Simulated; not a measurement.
```
Ti2CF2 monolayer: the cell at rest
1.0
     3.05496    0.00000    0.00000
    -1.52748    2.64567    0.00000
     0.00000    0.00000   33.20000
C Ti F
1 2 2
Direct
  0.00000 0.00000 0.30120
  0.33333 0.66667 0.33543
  0.66667 0.33333 0.26698
  0.66667 0.33333 0.37316
  0.33333 0.66667 0.22925
# method: DFT PBE, scalar-relativistic, plane waves, PAW
# program: unnamed code
# settings of one run: cutoff 420 eV, 18×18×1 k-mesh, Methfessel-Paxton occupations, smearing width 0.15 eV
# cost: 4 runs, 34 s in all on 8 threads of Intel Xeon 6975P-C (Granite Rapids), shared host (the runs of this entry)
# notes: This run has no spin polarisation, although Ti can carry a moment. Values taken over the cell’s volume include its vacuum. The program’s warnings: xc potential rough in thin density. The starting cell was built on a prototype and not taken from a measurement.
# space group after relaxation (within 0.01 Å): P-3m1
# lattice constant a: 3.055 Å
# lattice constant b: 3.055 Å
# area per atom: 1.62 Å²
```

[Logs are printed without paths, hosts, clocks, repeated set-up lines and the standing remarks that a program may print on its own settings, such as how far it seeks lower states.]

[Hosts, paths, dates, database ids (printed as entryN), source tags and the programs' standing remarks are cut or masked in the printed files.]
